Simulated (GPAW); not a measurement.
## AlN (honeycomb monolayer): G0W0 on several meshes in GPAW

Aim: the GW shift of AlN (honeycomb monolayer) against the k mesh.

Program: GPAW 26.7.0. Level of theory: LDA and many-body steps on it, plane waves. Results are calculated unless marked as measured.

This is a report of a sequence of runs, with most program output left out.

**1. The starting structure**

The cell holds 2 atoms: 1 Al and 1 N. Cell: a = 3.092 Å, b = 3.092 Å, c = 11.400 Å, α = 90.0°, β = 90.0°, γ = 120.0°. Vacuum lies along c.

Structure file:

```xyz
2
Lattice="3.0918 0.0000 0.0000 -1.5459 2.6776 0.0000 0.0000 0.0000 11.4000" Properties=species:S:1:pos:R:3
Al    0.0000    1.7851    5.7000
N     1.5459    0.8925    5.7000
```

The structure was relaxed with LDA. The runs that relaxed it are not among those shown.

**2. Empty states on the mesh, 12×12×1 mesh, 224 bands**

This step: GPAW 26.7.0; DFT, LDA, plane waves, PAW.

The sums over transitions need many empty states on a uniform mesh; this step solves for them.

File run.py:

```python
import json
import numpy as np
from gpaw.mpi import world
from gpaw import GPAW

calc = GPAW('gs.gpw').fixed_density(kpts={'size': (12, 12, 1), 'gamma': True},
    nbands=261,
    convergence={'bands': 224},
    txt='nscf.txt')
calc.write('full.gpw', mode='all')
res = {}
kpts = calc.get_ibz_k_points()
res['kpts'] = kpts
res['eigenvalues'] = [calc.get_eigenvalues(kpt=k) for k in range(len(kpts))]
res['n_electrons'] = calc.get_number_of_electrons()

if world.rank == 0:
    with open('result.json', 'w') as f:
        json.dump(res, f, default=lambda x: x.tolist())
```

The run is started by

```bash
> mpirun -n 16 gpaw python run.py
```

Elapsed: 55 s, on 16 MPI ranks of Arm Neoverse V2, shared host; peak memory 2.7 GiB; 14 min of CPU time.

Numbers from this step:

```
gap                                                           : 3.003 eV
k of the valence top                                          : 0.3333, 0.3333, 0
k of the conduction bottom                                    : 0, 0, 0
least direct gap                                              : 3.697 eV
k points computed                                             : 19
lowest point of the top converged band, above the valence top : 96.0812 eV
```

On this mesh the gap is 3.003 eV.

**3. 12×12×1**

G0W0 replaces the xc potential by the self-energy, built once from these orbitals. Only a window of levels is corrected, while the sums run over the empty bands that the input names.

This step: G0W0 on LDA, plane waves, PAW.

File run.py:

```python
import json
import numpy as np
from gpaw.mpi import world
from gpaw.response.g0w0 import G0W0

gw = G0W0('full.gpw',
    filename='gw',
    kpts=[0, 9],
    bands=(2, 6),
    ecut=60,
    nbands=99,
    truncation='2D',
    integrate_gamma='sphere',
    q0_correction=True,
    frequencies={'type': 'nonlinear', 'domega0': 0.15, 'omega2': 15.0},
    eta=0.1,
    nblocksmax=True)
gw.calculate()
res = {mode: {k: v for k, v in r.items() if k != 'sigma_eskwn'}
       for mode, r in gw.all_results.items()}

if world.rank == 0:
    with open('result.json', 'w') as f:
        json.dump(res, f, default=lambda x: x.tolist())
```

The run is started by

```bash
> mpirun -n 16 gpaw python run.py
```

Elapsed: 61 s, on 16 MPI ranks; peak memory 5.2 GiB.

This step gave:

- G0W0 gap on the points computed: 5.374 eV
- least direct G0W0 gap on the computed points: 5.896 eV
- Z at the valence top: 0.7789
- Z at the conduction bottom: 0.8572
- starting gap on the mesh: 3.003 eV
- k of the valence top: 0.3333, 0.3333, 0
- k of the conduction bottom: 0, 0, 0

The gap on the mesh goes from 3.00 eV to 5.37 eV, a correction of +2.37 eV.

**4. Empty states on the mesh, 9×9×1 mesh, 109 bands**

This step: DFT, LDA, plane waves, PAW.

File run.py:

```python
import json
import numpy as np
from gpaw.mpi import world
from gpaw import GPAW

calc = GPAW('gs.gpw').fixed_density(kpts={'size': (9, 9, 1), 'gamma': True},
    nbands=127,
    convergence={'bands': 109},
    txt='nscf.txt')
calc.write('full.gpw', mode='all')
res = {}
kpts = calc.get_ibz_k_points()
res['kpts'] = kpts
res['eigenvalues'] = [calc.get_eigenvalues(kpt=k) for k in range(len(kpts))]
res['n_electrons'] = calc.get_number_of_electrons()

if world.rank == 0:
    with open('result.json', 'w') as f:
        json.dump(res, f, default=lambda x: x.tolist())
```

The run is started by

```bash
> mpirun -n 16 gpaw python run.py
```

Run time: 16 s. Hardware: 16 MPI ranks; peak memory 2.4 GiB; 3.4 min of CPU time.

This step gave:

| Quantity | Value |
| --- | --- |
| gap | 3.003 eV |
| k of the valence top | 0.3333, 0.3333, 0 |
| k of the conduction bottom | 0, 0, 0 |
| least direct gap | 3.697 eV |
| k points computed | 12 |
| lowest point of the top converged band, above the valence top | 60.4331 eV |

On this mesh the gap is 3.003 eV.

**5. 9×9×1**

This step: G0W0 on LDA, plane waves, PAW.

File run.py:

```python
import json
import numpy as np
from gpaw.mpi import world
from gpaw.response.g0w0 import G0W0

gw = G0W0('full.gpw',
    filename='gw',
    kpts=[0, 6],
    bands=(2, 6),
    ecut=60,
    nbands=99,
    truncation='2D',
    integrate_gamma='sphere',
    q0_correction=True,
    frequencies={'type': 'nonlinear', 'domega0': 0.15, 'omega2': 15.0},
    eta=0.1,
    nblocksmax=True)
gw.calculate()
res = {mode: {k: v for k, v in r.items() if k != 'sigma_eskwn'}
       for mode, r in gw.all_results.items()}

if world.rank == 0:
    with open('result.json', 'w') as f:
        json.dump(res, f, default=lambda x: x.tolist())
```

The run is started by

```bash
> mpirun -n 16 gpaw python run.py
```

The job ended after 30 s (16 MPI ranks; peak memory 4 GiB; 6.7 min of CPU time).

Numbers from this step:

```
G0W0 gap on the points computed              : 5.411 eV
least direct G0W0 gap on the computed points : 5.935 eV
Z at the valence top                         : 0.7845
Z at the conduction bottom                   : 0.8596
starting gap on the mesh                     : 3.003 eV
k of the valence top                         : 0.3333, 0.3333, 0
k of the conduction bottom                   : 0, 0, 0
```

Against G0W0 in GPAW (12×12×1 mesh, 99 bands, screening to 60 eV, full frequency, Hilbert transform), the gap moves by +0.038 eV.

**6. Side by side**

Times are wall times on 16 MPI ranks of Arm Neoverse V2, shared host, good to a factor of about two.

```csv
run,mesh,bands,screening cutoff (eV),DFT gap (eV),gap on the mesh (eV),direct (eV),time
12×12×1,12×12×1,99,60,3.003,5.374,5.896,61 s
9×9×1,9×9×1,99,60,3.003,5.411,5.935,30 s
```

**7. Summary of results**

```
12×12×1      : 5.374 eV
9×9×1        : 5.411 eV
known limits : not at the basis limit
```

In words: 9×9×1: +0.038 eV against 12×12×1. Bands and cutoff are finite, so the gap is not at the basis limit. The miss can reach some tenths of an eV and take either sign; the mesh is an error of its own. These stock PAW sets were not made for GW. In the G0W0 runs levels were corrected at 2 k points alone, so a gap called «on the mesh» is the least over those, and an edge elsewhere would be missed.

[Paths, hosts, dates, memory and timing lines, banners, echoed tables and standing remarks are left out of the program output.]

[Logs are printed without paths, hosts, clocks, repeated set-up lines and the standing remarks that a program may print on its own settings, such as how far it seeks lower states.]

[Runs of the session that timed out or met a known fault of the program may be left out.]

[Hosts, paths, dates, database ids (printed as entryN), source tags and the programs' standing remarks are cut or masked in the printed files.]
